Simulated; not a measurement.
Records of electronic-structure calculations.

```xyz
9
Lattice="4.050 0.000 0.000 0.000 4.050 0.000 0.000 0.000 24.607" Properties=species:S:1:pos:R:3 subject="Simulated STM of Al(100)-c(2x2)-Li, hollow site" method="plane-wave DFT, PBEsol, built-in PAW; Tersoff-Hamann images (and 3 further levels or steps)" program="unnamed code" settings_of_one_run="cutoff 420 eV, 16×16×1 k-mesh, smearing width 0.05 eV, surface Al(100)-c(2x2)-Li, hollow site, biases (-0.1, -0.5, -1, 0.1, 0.5, 1) V, heights (3.5) Å" cost="6 runs, 62 s in all on 2 threads of AMD EPYC 9R45, shared host (the runs of this entry)" notes="The program’s warnings: xc potential rough in thin density. Windows of 0.1 eV or less hold few states of the mesh, so their images are sensitive to sampling. The in-plane cell was held at the value typed in, not relaxed." work_function="2.17 eV" filled_states_sample_bias_minus_0p1_v_setpoint_the_mean_density_at_3p5_a="corrugation 0.12 Å, highest over Li" filled_states_sample_bias_minus_0p5_v_setpoint_the_mean_density_at_3p5_a="corrugation 0.10 Å, highest over Li" filled_states_sample_bias_minus_1_v_setpoint_the_mean_density_at_3p5_a="corrugation 0.089 Å, highest over Li" empty_states_sample_bias_plus_0p1_v_setpoint_the_mean_density_at_3p5_a="corrugation 0.12 Å, highest over Li" empty_states_sample_bias_plus_0p5_v_setpoint_the_mean_density_at_3p5_a="corrugation 0.13 Å, highest over Li" empty_states_sample_bias_plus_1_v_setpoint_the_mean_density_at_3p5_a="corrugation 0.16 Å, highest over Li"
Al    0.000    2.025    8.500
Al    2.025    0.000    8.500
Al    0.000    0.000   10.525
Al    2.025    2.025   10.525
Al    0.000    2.025   12.580
Al    2.025    0.000   12.574
Al    0.000    0.000   14.585
Al    2.025    2.025   14.585
Li    2.025    0.000   16.466
```

```xyz
8
Lattice="4.073 0.000 0.000 0.000 2.880 0.000 0.000 0.000 23.409" Properties=species:S:1:pos:R:3 subject="Simulated STM of Cr(110)-(rectangular two-atom cell)-Sn surface alloy" method="plane-wave DFT, PBE-D3(BJ), built-in PAW; Tersoff-Hamann images (and 1 further level or step)" program="unnamed code" settings_of_one_run="cutoff 420 eV, 16×20×1 k-mesh, Fermi-Dirac occupations, smearing width 0.05 eV, surface Cr(110)-(rectangular two-atom cell)-Sn surface alloy, biases (-0.1, -0.5, -1, 0.1, 0.5, 1) V, heights (3, 4.5) Å" cost="4 runs, 2.8 min in all on 2 threads of AMD EPYC 9R45, shared host (the runs of this entry)" notes="This run has no spin polarisation, although Cr can carry a moment. The program’s warnings: xc potential rough in thin density. Windows of 0.1 eV or less hold few states of the mesh, so their images are sensitive to sampling. The in-plane cell was held at the value typed in, not relaxed. The main runs have no spin polarisation; a magnetic state could lie lower and would change these results. Spin-orbit coupling is left out, which matters for the bands of elements this heavy." work_function="4.06 eV" filled_states_sample_bias_minus_0p1_v_setpoint_the_mean_density_at_3_a="corrugation 0.29 Å, highest over Sn" filled_states_sample_bias_minus_0p1_v_setpoint_the_mean_density_at_4p5_a="corrugation 0.091 Å, highest 1.4 Å off the nearest upper atom (Sn)" filled_states_sample_bias_minus_0p5_v_setpoint_the_mean_density_at_3_a="corrugation 0.24 Å, highest over Sn" filled_states_sample_bias_minus_0p5_v_setpoint_the_mean_density_at_4p5_a="corrugation 0.054 Å, highest over Sn" filled_states_sample_bias_minus_1_v_setpoint_the_mean_density_at_3_a="corrugation 0.24 Å, highest over Sn" filled_states_sample_bias_minus_1_v_setpoint_the_mean_density_at_4p5_a="corrugation 0.055 Å, highest over Sn" empty_states_sample_bias_plus_0p1_v_setpoint_the_mean_density_at_3_a="corrugation 0.25 Å, highest over Sn" empty_states_sample_bias_plus_0p1_v_setpoint_the_mean_density_at_4p5_a="corrugation 0.094 Å, highest 0.9 Å off the nearest upper atom (Sn)" empty_states_sample_bias_plus_0p5_v_setpoint_the_mean_density_at_3_a="corrugation 0.26 Å, highest 1.4 Å off the nearest upper atom (Sn)" empty_states_sample_bias_plus_0p5_v_setpoint_the_mean_density_at_4p5_a="corrugation 0.14 Å, highest 1.4 Å off the nearest upper atom (Sn)" empty_states_sample_bias_plus_1_v_setpoint_the_mean_density_at_3_a="corrugation 0.40 Å, highest over Sn" empty_states_sample_bias_plus_1_v_setpoint_the_mean_density_at_4p5_a="corrugation 0.22 Å, highest over Sn"
Cr    0.000    0.000    8.500
Cr    2.036    1.440    8.500
Cr    0.000    1.440   10.536
Cr    2.036    0.000   10.536
Cr    0.000    0.000   12.507
Cr    2.036    1.440   12.498
Cr    0.000    1.440   14.300
Sn    2.036    0.000   15.108
```

[Logs are printed without paths, hosts, clocks, repeated set-up lines and the standing remarks that a program may print on its own settings, such as how far it seeks lower states.]

[Hosts, paths, dates, database ids (printed as entryN), source tags and the programs' standing remarks are cut or masked in the printed files.]
